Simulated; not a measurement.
# Pb(100) / 4.0 Å vacuum / Li(100): current against voltage

How does Pb(100) / 4.0 Å vacuum / Li(100) conduct as the bias rises, and where does the voltage fall?

Program: an electronic-structure code. Level of theory: plane-wave DFT, PBE, PAW files; density and current solved under bias between two reservoirs (Landauer), atoms on ideal sites; PAW set soft_1. Results are calculated unless marked as measured.

## 1. The starting structure

The cell holds 24 atoms: 10 Pb and 14 Li. Its edges and angles: a = 3.501 Å, b = 3.501 Å, c = 63.214 Å, α = 90.0°, β = 90.0°, γ = 90.0°. It derives from Pb and Li. Regions: left lead, 10 atoms (10 Pb); right lead, 14 atoms (14 Li). Vacuum lies along c.

## 2. The bias sweep

The density is solved on a 6×6 mesh with one point along the slab's normal, since vacuum closes the cell; the transmission takes a finer 12×12 mesh, because tunnelling weighs small parts of the zone. The current is taken at 300 K, and the energy step of 0.036 eV resolves that Fermi function; the density is filled with the wider smearing of 0.1 eV, which the coarser mesh needs. The outer part of each lead acts as a reservoir. Both signs of the bias are run because the two electrodes differ.

input.yaml

```yaml
crystal:
  lattice:
    - [3.5007442523, 0.0, 0.0]
    - [0.0, 3.5007442523, 0.0]
    - [0.0, 0.0, 63.2144023372]
  atoms:
    - { symbol: Pb, position: [0.0, 0.0, 0.110734259] }
    - { symbol: Pb, position: [0.5, 0.5, 0.1498930568] }
    - { symbol: Pb, position: [0.0, 0.0, 0.1890518546] }
    - { symbol: Pb, position: [0.5, 0.5, 0.2282106524] }
    - { symbol: Pb, position: [0.0, 0.0, 0.2673694502] }
    - { symbol: Pb, position: [0.5, 0.5, 0.3065282481] }
    - { symbol: Pb, position: [0.0, 0.0, 0.3456870459] }
    - { symbol: Pb, position: [0.5, 0.5, 0.3848458437] }
    - { symbol: Pb, position: [0.0, 0.0, 0.4240046415] }
    - { symbol: Pb, position: [0.5, 0.5, 0.4631634393] }
    - { symbol: Li, position: [0.5, 0.5, 0.5264401587] }
    - { symbol: Li, position: [0.0, 0.0, 0.5543498189] }
    - { symbol: Li, position: [0.5, 0.5, 0.5822594791] }
    - { symbol: Li, position: [0.0, 0.0, 0.6101691393] }
    - { symbol: Li, position: [0.5, 0.5, 0.6380787994] }
    - { symbol: Li, position: [0.0, 0.0, 0.6659884596] }
    - { symbol: Li, position: [0.5, 0.5, 0.6938981198] }
    - { symbol: Li, position: [0.0, 0.0, 0.72180778] }
    - { symbol: Li, position: [0.5, 0.5, 0.7497174401] }
    - { symbol: Li, position: [0.0, 0.0, 0.7776271003] }
    - { symbol: Li, position: [0.5, 0.5, 0.8055367605] }
    - { symbol: Li, position: [0.0, 0.0, 0.8334464207] }
    - { symbol: Li, position: [0.5, 0.5, 0.8613560808] }
    - { symbol: Li, position: [0.0, 0.0, 0.889265741] }
kpoints:
  mp_grid: { grid: [6, 6, 1] }
hamiltonian:
  xc: pbe
  pseudopotentials: { kind: paw, paw: { folder: soft_1 } }
scf:
  occupations: { method: fermi_dirac, width: 0.1 }
  max_iter: 80
output:
  current_voltage:
    leads: [[4, 6], [16, 18]]
    bias: [0.5, -0.5, 1.0, -1.0]
    kmesh: [12, 12]
    de: 0.036
    electrode_ends: [9, 10]
  write_potential: true
  write_density: true
  volumetric_format: npy
  elf: true
```

Launch:

```console
> dft run input.yaml --threads 4 --pin off --max-ram 15360MiB --backend cpu --events-out ev --progress --plain --runs-dir out
```

Numbers of over 12 decimals in the logs are rounded to 6 here.

Log:

```text
Engine: dft, aarch64-unknown-linux-gnu
Pseudopotentials: kind: paw
Pseudopotential: Pb, paw, valence charge 14, recommended cutoff 420 eV (normal), soft_1/Pb.paw
Pseudopotential: Li, paw, valence charge 3, recommended cutoff 420 eV (normal), soft_1/Li.paw
Functional definition: PBE
  parameter kappa = 0.804
  parameter beta = 0.066725
  exchange = pbe_x(kappa = kappa, mu = beta*pi^2/3)
  correlation = pbe_c(beta = beta)
Crystal: 24 atoms, lattice volume = 774.706 Å³
Basis set: ecut = 420 eV, 15071 PW (Γ)
Bands: 115, of which v1, the nominal top of the filled ones, is band 91 counted from 1 (90 counted from 0)
Symmetry: 8 space group operations
Space group: P4mm (ITA 99), of the structure as read, at distance tolerance 9.2e-5 Å
k-points: 10 of 36
Non-local potential: Pb, projectors of the file, l = 0: 2, l = 1: 2, l = 2: 2, l = 3: 1
Non-local potential: Li, projectors of the file, l = 0: 3, l = 1: 2, l = 2: 1
PAW form: soft (Blöchl's): semilocal exchange-correlation on the pseudo side does not see the compensation charge
PAW one-centre angular grid: Pb, 590 points (default); XC on 64 Gauss nodes
PAW one-centre angular grid: Li, 110 points (default); XC on 96 Gauss nodes
Initial density: superposition of atomic densities (neutral atoms: chi_scale 0, normalization atom)
Initial wavefunctions: pseudopotential atomic-orbital guess
Functional: x = pbe(κ = 0.804, μ = 0.219515), c = pbe(β = 0.066725)
SCF iter   1: F=—  HF=-121957.761722 eV  |F-HF|=—  |Δ(HF+E_count)|=         —  Δρ=1.58e-2  dr2=1.13e3  ethr=3.10e-3  ⟨swp⟩=11.9  Hψ=6600  notcnv=0  defer=12
preconditioner: auto → LDOS  [metal: Δε(μ)=0.052 eV  Ē_g=13.898 eV  σ=0.100 eV  W_gap=0.13  n_scr=134 (ndim 8)  ℏωp=16.6 eV  f_vac=0.165  D(μ)=10.25/eV (n_scr^D=30)  β→1.0]
SCF iter   2: F=—  HF=-121953.253950 eV  |F-HF|=—  |Δ(HF+E_count)|=    4.51e0  Δρ=7.27e-3  dr2=1.49e2  ethr=3.10e-3  ⟨swp⟩=4.1  Hψ=1961  notcnv=0  defer=34
SCF iter   3: F=—  HF=-121952.785110 eV  |F-HF|=—  |Δ(HF+E_count)|=   4.69e-1  Δρ=1.73e-3  dr2=4.18e0  ethr=3.10e-3  ⟨swp⟩=3.0  Hψ=1543  notcnv=0  defer=20
SCF iter   4: F=—  HF=-121952.768146 eV  |F-HF|=—  |Δ(HF+E_count)|=   1.70e-2  Δρ=6.28e-4  dr2=1.17e-1  ethr=2.30e-3  ⟨swp⟩=1.0  Hψ=1128  notcnv=0  defer=21
SCF iter   5: F=—  HF=-121952.767043 eV  |F-HF|=—  |Δ(HF+E_count)|=   1.10e-3  Δρ=2.15e-4  dr2=4.02e-2  ethr=6.43e-5  ⟨swp⟩=1.1  Hψ=1129  notcnv=0  defer=22
SCF iter   6: F=—  HF=-121952.766952 eV  |F-HF|=—  |Δ(HF+E_count)|=   9.12e-5  Δρ=5.46e-5  dr2=1.62e-4  ethr=2.21e-5  ⟨swp⟩=1.0  Hψ=1147  notcnv=0  defer=22
SCF iter   7: F=—  HF=-121952.766953 eV  |F-HF|=—  |Δ(HF+E_count)|=   8.99e-7  Δρ=1.89e-5  dr2=1.15e-5  ethr=8.91e-8  ⟨swp⟩=2.1  Hψ=1460  notcnv=0  defer=22
SCF iter   8: F=—  HF=-121952.767207 eV  |F-HF|=—  |Δ(HF+E_count)|=   2.54e-4  Δρ=5.10e-6  dr2=1.94e-6  ethr=6.34e-9  ⟨swp⟩=2.1  Hψ=1720  notcnv=0  defer=22
SCF iter   9: F=—  HF=-121952.767207 eV  |F-HF|=—  |Δ(HF+E_count)|=   9.82e-9  Δρ=2.66e-6  dr2=1.13e-7  ethr=1.06e-9  ⟨swp⟩=2.6  Hψ=1790  notcnv=0  defer=22
SCF iter  10: F=-121952.767207 eV  HF=-121952.767207 eV  |F-HF|=2.13e-8  |Δ(HF+E_count)|=   1.59e-8  Δρ=4.77e-7  dr2=2.47e-8  ethr=5.49e-11  ⟨swp⟩=12.2  Hψ=4303  notcnv=0
SCF 1 converged in 10 iterations: F = -121952.767207 eV  dr2 = 2.47e-8
  greatest PAW one-centre occupation: 1.000 electrons in one spin orbital (limit 2), on the Li atom at site 23 (counted from 0), in its partial waves of l = 0
bias +0 V, iteration  1: dr2 9.06e-3 eV, mean Fermi level 4.0195 eV
bias +0 V, iteration  2: dr2 8.99e-4 eV, mean Fermi level 4.0228 eV
bias +0 V, iteration  3: dr2 3.41e-4 eV, mean Fermi level 4.0224 eV
bias +0 V, iteration  4: dr2 1.56e-5 eV, mean Fermi level 4.0227 eV
bias +0 V, iteration  5: dr2 6.67e-7 eV, mean Fermi level 4.0228 eV
bias +0 V, iteration  6: dr2 7.07e-8 eV, mean Fermi level 4.0228 eV
bias +0.5 V, iteration  1: dr2 1.25e2 eV, mean Fermi level 4.0084 eV
bias +0.5 V, iteration  2: dr2 8.46e0 eV, mean Fermi level 4.0146 eV
bias +0.5 V, iteration  3: dr2 5.64e-2 eV, mean Fermi level 4.0241 eV
bias +0.5 V, iteration  4: dr2 1.47e-4 eV, mean Fermi level 4.0224 eV
bias +0.5 V, iteration  5: dr2 5.72e-5 eV, mean Fermi level 4.0228 eV
bias +0.5 V, iteration  6: dr2 2.73e-5 eV, mean Fermi level 4.0226 eV
bias +0.5 V, iteration  7: dr2 2.78e-6 eV, mean Fermi level 4.0227 eV
bias +0.5 V, iteration  8: dr2 7.44e-7 eV, mean Fermi level 4.0227 eV
bias +0.5 V, iteration  9: dr2 5.72e-8 eV, mean Fermi level 4.0227 eV
bias -0.5 V, iteration  1: dr2 2.90e-2 eV, mean Fermi level 4.0251 eV
bias -0.5 V, iteration  2: dr2 1.16e-3 eV, mean Fermi level 4.0243 eV
bias -0.5 V, iteration  3: dr2 2.76e-5 eV, mean Fermi level 4.0245 eV
bias -0.5 V, iteration  4: dr2 1.66e-6 eV, mean Fermi level 4.0244 eV
bias -0.5 V, iteration  5: dr2 4.06e-7 eV, mean Fermi level 4.0244 eV
bias -0.5 V, iteration  6: dr2 2.84e-8 eV, mean Fermi level 4.0244 eV
bias +1 V, iteration  1: dr2 7.72e-2 eV, mean Fermi level 4.0177 eV
bias +1 V, iteration  2: dr2 1.18e-3 eV, mean Fermi level 4.0190 eV
bias +1 V, iteration  3: dr2 9.49e-4 eV, mean Fermi level 4.0181 eV
bias +1 V, iteration  4: dr2 1.45e-5 eV, mean Fermi level 4.0181 eV
bias +1 V, iteration  5: dr2 5.44e-7 eV, mean Fermi level 4.0180 eV
bias +1 V, iteration  6: dr2 4.14e-7 eV, mean Fermi level 4.0180 eV
bias +1 V, iteration  7: dr2 4.22e-8 eV, mean Fermi level 4.0180 eV
bias -1 V, iteration  1: dr2 1.02e-1 eV, mean Fermi level 4.0295 eV
bias -1 V, iteration  2: dr2 1.53e-3 eV, mean Fermi level 4.0254 eV
bias -1 V, iteration  3: dr2 1.28e-4 eV, mean Fermi level 4.0256 eV
bias -1 V, iteration  4: dr2 1.00e-5 eV, mean Fermi level 4.0254 eV
bias -1 V, iteration  5: dr2 7.12e-7 eV, mean Fermi level 4.0253 eV
bias -1 V, iteration  6: dr2 1.95e-7 eV, mean Fermi level 4.0253 eV
bias -1 V, iteration  7: dr2 4.72e-8 eV, mean Fermi level 4.0253 eV
transmission: 90 of 868 steps passed
transmission: 175 of 868 steps passed
[...]
transmission: 868 of 868 steps passed
WARN: The output density's exchange-correlation potential varies sharply where the density is thin. Do not read a vacuum level from v_tot or v_xc, or from such a field of the output density. On a cell that repeats whose density bears no net charge and no dipole along the vacuum's axis use v_es (v_loc + v_h of the components); under efield.dipole_correction with no amplitude use v_es + v_field, which holds any externa [...]
SCF converged after 10 iterations
Free energy (F): -121952.767207 eV
Harris-Foulkes:  -121952.767207 eV  (|F-HF|=2.13e-8)
Internal energy: -121952.299833 eV  (E = F + TS)
E sigma→0 (E₀):  -121952.533520 eV
Entropy (-TS):   -0.467374 eV (-19.474 meV/atom)
Fermi energy:    4.020969 eV
--- Per-component energies (eV) ---
  E_band       = -2506.224646
  E_kinetic    = 3146.817634
  E_local      = -345896.628551  (includes V_loc(G=0)·N_el)
  E_nonlocal   = 2773.430386
  E_hartree    = 170966.036748
  E_xc         = -2170.795138
  E_vxc        = -1525.120229  (∫ρ·V_xc dr)
  E_paw        = -104266.419192  (= ΣΔE_a)
  E_vpaw       = -2936.909936  (= ΣTr[D̂ρ^β])
  E_aug_tail   = 0.003533  (compensation charges beyond the density's cutoff)
  E_ewald      = 153495.254746
  E_smearing   = -0.467374  (= −TS)
  E_closure    = -0.000000  (closes the sum)
  Σ components = -121952.767207   (vs F -121952.767207, Δ=0.00e0)
--- Band table (eV; the first three rows and the last of 10) ---
  k-point 0: bands = [... 87 lower, 4.4083, 4.7987, 5.2716, 5.7833, 6.0559, 6.0559, 6.2291, 6.2466, ... 20 higher]
  k-point 1: bands = [... 87 lower, 3.9736, 4.0039, 4.1900, 4.4829, 4.6774, 4.9164, 5.2490, 5.4609, ... 20 higher]
  k-point 2: bands = [... 87 lower, 3.0109, 3.3167, 3.4504, 3.6033, 4.0178, 4.2277, 4.4832, 4.6624, ... 20 higher]
  k-point 9: bands = [... 87 lower, 3.7322, 4.2977, 4.3006, 4.3904, 4.3904, 4.4814, 4.4814, 4.5431, ... 20 higher]
--- Current–voltage curve ---
  leads      : [4, 6] from 7.00 to 29.28 and [16, 18] from 33.28 to 56.21 Å, reservoirs outside 21.18 and 41.62
  electrodes : end at 29.28 and 33.28 Å
  density    : 161 bands, filled at a thermal energy of 1.000e-1 eV; current at 300 K
  bias (V)   current (A)   every other point   every other energy   edges, levels   drop (V)   electrons moved   misfit (meV)   iterations
        +0      0.0000e0            0.0000e0             0.0000e0        0.0000e0     +0.000            0.00e0           47.0   6
      +0.5     1.6867e-5           1.4766e-5            1.6880e-5       2.8428e-9     +0.413           1.17e-2           69.5   9
      -0.5    -1.6883e-5          -1.4411e-5           -1.6890e-5       1.1794e-8     -0.396          -1.18e-2           34.5   6
        +1     3.1787e-5           3.0909e-5            3.1799e-5       1.0252e-8     +0.820           2.23e-2           79.8   7
        -1    -3.3528e-5          -3.0980e-5           -3.3548e-5       1.2528e-8     -0.786          -2.41e-2           58.8   7
  At 0 V the conductance is 3.2913e-5 S, 2.6856e14 S/m².
```

Elapsed: 13 min, on 4 threads of Arm Neoverse V1, shared host; peak memory 3.1 GiB.

Numbers from this step:

```
free energy                               : -121952.7672 eV
energy at zero smearing                   : -121952.5335 eV
Fermi energy                              : 4.021 eV
conductance at 0 V                        : 2.69e14 S/m²
conductance at 0 V per cell               : 0.4248 G₀
current at 0.5 V                          : 1.69e-5 A
voltage drop at 0.5 V                     : 0.4128 V
current at -0.5 V                         : -1.69e-5 A
voltage drop at -0.5 V                    : -0.3965 V
current at 1 V                            : 3.18e-5 A
voltage drop at 1 V                       : 0.8202 V
current at -1 V                           : -3.35e-5 A
voltage drop at -1 V                      : -0.7856 V
cell area                                 : 12.26 Å²
I/V at the lowest positive bias, per cell : 0.4354 G₀
```

Cell area 12.255 Å². Current through one cell, I against bias:

| bias (V) | current through one cell, I (μA) |
| --- | --- |
| -1.000 | -33.5 |
| -0.500 | -16.9 |
| 0.000 | 0 |
| 0.500 | 16.9 |
| 1.000 | 31.8 |

Curves for up to five of the biases; the window between the two Fermi levels is ±V/2. The transmission per spin, zone mean by energy, zero at the mean Fermi level; read off at these points:

| energy (eV) | 0 V | 0.5 V | -0.5 V | 1 V | -1 V |
| --- | --- | --- | --- | --- | --- |
| -0.792 | - | - | - | 0.264 | 0.289 |
| -0.720 | - | - | - | 0.247 | 0.301 |
| -0.648 | - | - | - | 0.277 | 0.308 |
| -0.540 | - | 0.311 | 0.337 | 0.301 | 0.317 |
| -0.468 | - | 0.340 | 0.344 | 0.318 | 0.333 |
| -0.396 | - | 0.363 | 0.336 | 0.331 | 0.354 |
| -0.324 | - | 0.379 | 0.328 | 0.351 | 0.359 |
| -0.252 | 0.381 | 0.387 | 0.380 | 0.376 | 0.360 |
| -0.144 | 0.401 | 0.379 | 0.382 | 0.414 | 0.373 |
| -0.072 | 0.414 | 0.422 | 0.411 | 0.427 | 0.430 |
| 0.000 | 0.433 | 0.415 | 0.431 | 0.400 | 0.446 |
| 0.072 | 0.447 | 0.449 | 0.465 | 0.462 | 0.474 |
| 0.144 | 0.475 | 0.471 | 0.482 | 0.461 | 0.459 |
| 0.252 | 0.514 | 0.506 | 0.482 | 0.435 | 0.506 |
| 0.324 | - | 0.513 | 0.506 | 0.451 | 0.497 |
| 0.396 | - | 0.491 | 0.486 | 0.471 | 0.508 |
| 0.468 | - | 0.517 | 0.548 | 0.439 | 0.548 |
| 0.540 | - | 0.531 | 0.541 | 0.473 | 0.554 |
| 0.648 | - | - | - | 0.516 | 0.569 |
| 0.720 | - | - | - | 0.495 | 0.569 |
| 0.792 | - | - | - | 0.433 | 0.579 |

Table of open channels of the leads at 0 V, zone mean by energy, zero at the Fermi level:

| energy (eV) | channels left | channels right |
| --- | --- | --- |
| -0.288 | 1.49 | 1.03 |
| -0.252 | 1.49 | 1.03 |
| -0.216 | 1.49 | 1.03 |
| -0.180 | 1.49 | 1.12 |
| -0.144 | 1.52 | 1.17 |
| -0.108 | 1.63 | 1.17 |
| -0.072 | 1.58 | 1.17 |
| -0.036 | 1.58 | 1.17 |
| 0.000 | 1.58 | 1.17 |
| 0.036 | 1.58 | 1.23 |
| 0.072 | 1.52 | 1.23 |
| 0.108 | 1.52 | 1.23 |
| 0.144 | 1.52 | 1.23 |
| 0.180 | 1.53 | 1.28 |
| 0.216 | 1.56 | 1.28 |
| 0.252 | 1.56 | 1.28 |
| 0.288 | 1.56 | 1.34 |

The Hartree potential energy less that at 0 V, planar mean (0.5 V) oscillates, so the rows of the table below give means over windows of 5 Å about each position, cut where the curve ends. Its maxima inside the range that stand out by 2 % of the span (Å: eV): 8.2: 0.250, 24.2: 0.218, 29.2: 0.213, 35.3: -0.191, 43.0: -0.192. Its minima: 23.2: 0.205, 27.4: 0.182, 33.7: -0.216, 39.2: -0.215, 56.9: -0.259.

Hartree potential energy less that at 0 V, planar mean against z; means over each step:

| z (Å) | 0.5 V (eV) | -0.5 V (eV) | 1 V (eV) | -1 V (eV) |
| --- | --- | --- | --- | --- |
| 5 | 0.205 | -0.203 | 0.408 | -0.404 |
| 10 | 0.246 | -0.244 | 0.489 | -0.490 |
| 15 | 0.231 | -0.230 | 0.456 | -0.463 |
| 20 | 0.215 | -0.209 | 0.423 | -0.419 |
| 25 | 0.200 | -0.196 | 0.401 | -0.392 |
| 30 | 0.131 | -0.127 | 0.275 | -0.258 |
| 35 | -0.195 | 0.189 | -0.375 | 0.379 |
| 40 | -0.203 | 0.193 | -0.409 | 0.380 |
| 45 | -0.205 | 0.203 | -0.409 | 0.403 |
| 50 | -0.237 | 0.237 | -0.478 | 0.476 |
| 55 | -0.252 | 0.252 | -0.506 | 0.503 |
| 60 | -0.158 | 0.157 | -0.317 | 0.322 |

ELF in the ca plane at fractional y = 0.000, with atoms of Pb and Li within 0.2 Å of it. It is the smooth field of the valence electrons, not physical close to the nuclei.

Ten even steps from '0' (0.09 × 1e-1) to '9' (9.68 × 1e-1), each cell a mean:
```
31100134310143211100000012456401782036630287
21111123433443211111000013466520000156651000
21111122334332222211100013567764212466665211
22222111222222222221110113567777655666666655
22222111112222222221110113567777666666666666
22211112233322222221110013567776444566666544
21111123344432221111100013566641000356663100
21111123421243211110000013456510340046640043
31100134300033211000000012455302994036630499
```
Columns run along c (16.0 Å, from fractional 0.37 to 0.62 of the cell), rows up along a (3.5 Å). Atoms in or near the plane, at fractional coordinates: Pb at (0.42, 0.00), Li at (0.55, 0.00), Li at (0.61, 0.00).

Electrostatic potential energy in the ca plane at fractional y = 0.000, with atoms of Pb and Li within 0.2 Å of it. With pseudopotentials it is smooth inside the atoms' cores, unlike the true potential.

Ten even steps from '0' (-35 eV) to '9' (8 eV), each cell a mean:
```
89999986000017999999999999999986215899998512
99999997400158999999999999999998768999999866
99999999865789999999999999999999999999999999
99999999988999999999999999999999999999999999
99999999999999999999999999999999999999999999
99999999888899999999999999999999999999999999
99999998632478999999999999999998888999999888
89999997100037999999999999999987446899998644
89999985001016999999999999999985004899998400
```
Columns run along c (16.0 Å, from fractional 0.37 to 0.62 of the cell; values clipped at the 3rd and 97th percentile), rows up along a (3.5 Å). Atoms in or near the plane, at fractional coordinates: Pb at (0.42, 0.00), Li at (0.55, 0.00), Li at (0.61, 0.00).

Valence density in the ca plane at fractional y = 0.000, with atoms of Pb and Li within 0.2 Å of it. It is the smooth field of the valence electrons, not physical close to the nuclei.

Ten steps, logarithmic in the rise over the least value, from '0' (0.0 e/Å³) to '9' (7.7 e/Å³), each cell a mean:
```
21000124799863210000000000000003884100001588
21111113577643111100000000000001221000000122
11111112344322111110000000000000000000000000
11111111122211111111000000000000000000000000
11111111111111111111000000000000000000000000
11111111223221111111000000000000000000000000
11111112456532111110000000000000110000000010
21101124688853111000000000000001562000000255
21000124799974210000000000000004996100001699
```
Columns run along c (16.0 Å, from fractional 0.37 to 0.62 of the cell), rows up along a (3.5 Å). Atoms in or near the plane, at fractional coordinates: Pb at (0.42, 0.00), Li at (0.55, 0.00), Li at (0.61, 0.00).

The biased cycles converged, and the potential of a lead differs from one period to the next by at most 80 meV, more than the few hundredths of an eV wanted.

By hand: at 1 V the transmission averages 0.411 per spin between −V/2 and V/2, so I ≈ G0 T V = 7.748×10⁻⁵ S × 0.411 × 1 V = 3.2e-5 A, against 3.2e-5 A from the program's sum.

## 3. Slope of the curve

This step: plane-wave DFT, PBE, PAW files; density and current solved under bias between two reservoirs (Landauer), differences of the sweep; PAW set soft_1.

The dI/dV by differences by bias:

| bias (V) | dI/dV by differences (G0 a cell) |
| --- | --- |
| -0.750 | 0.430 |
| -0.250 | 0.436 |
| 0.250 | 0.435 |
| 0.750 | 0.385 |

Rectification, by row:

| \|V\| (V) | I(+V) / \|I(-V)\| |
| --- | --- |
| 0.5 | 0.9991 |
| 1 | 0.9481 |

## 4. Outcome

| Item | Value |
| --- | --- |
| conductance at 0 V | 2.7e14 S/m² |
| current density at -1 V | -2.74e14 A/m² |
| current density at -0.5 V | -1.38e14 A/m² |
| current density at 0.5 V | 1.38e14 A/m² |
| current density at 1 V | 2.59e14 A/m² |
| voltage drop at 1 V | 0.820 V |

**Reading.** The junction passes 2.6e14 A/m² at 1 V and has a conductance of 2.7e14 S/m² at 0 V. With 0.42 G0 per surface cell the junction passes 36 % of the leads' 1.2 channels, far from deep tunnelling. 82.0 % of the bias falls between the cuts in the two leads at 1 V, the rest at the reservoirs. From 0.5 to 1 V in size, I/V changes by a factor of 0.94 on the positive branch (near linear) and 0.99 on the negative one (near linear). At ±1 V the two directions differ by 5.5 % (0.23 % on the half mesh), too little to show a rectification. The leads' potential fails to repeat by up to 80 meV, more than the few hundredths of an eV wanted. On every other k-point the current differs by up to 15 % (at -0.5 V), so the mesh isn't converged. Spin-orbit coupling is left out, which matters for Pb.

[Logs are printed without paths, hosts, clocks, repeated set-up lines and the standing remarks that a program may print on its own settings, such as how far it seeks lower states.]

[Hosts, paths, dates, database ids (printed as entryN), source tags and the programs' standing remarks are cut or masked in the printed files.]
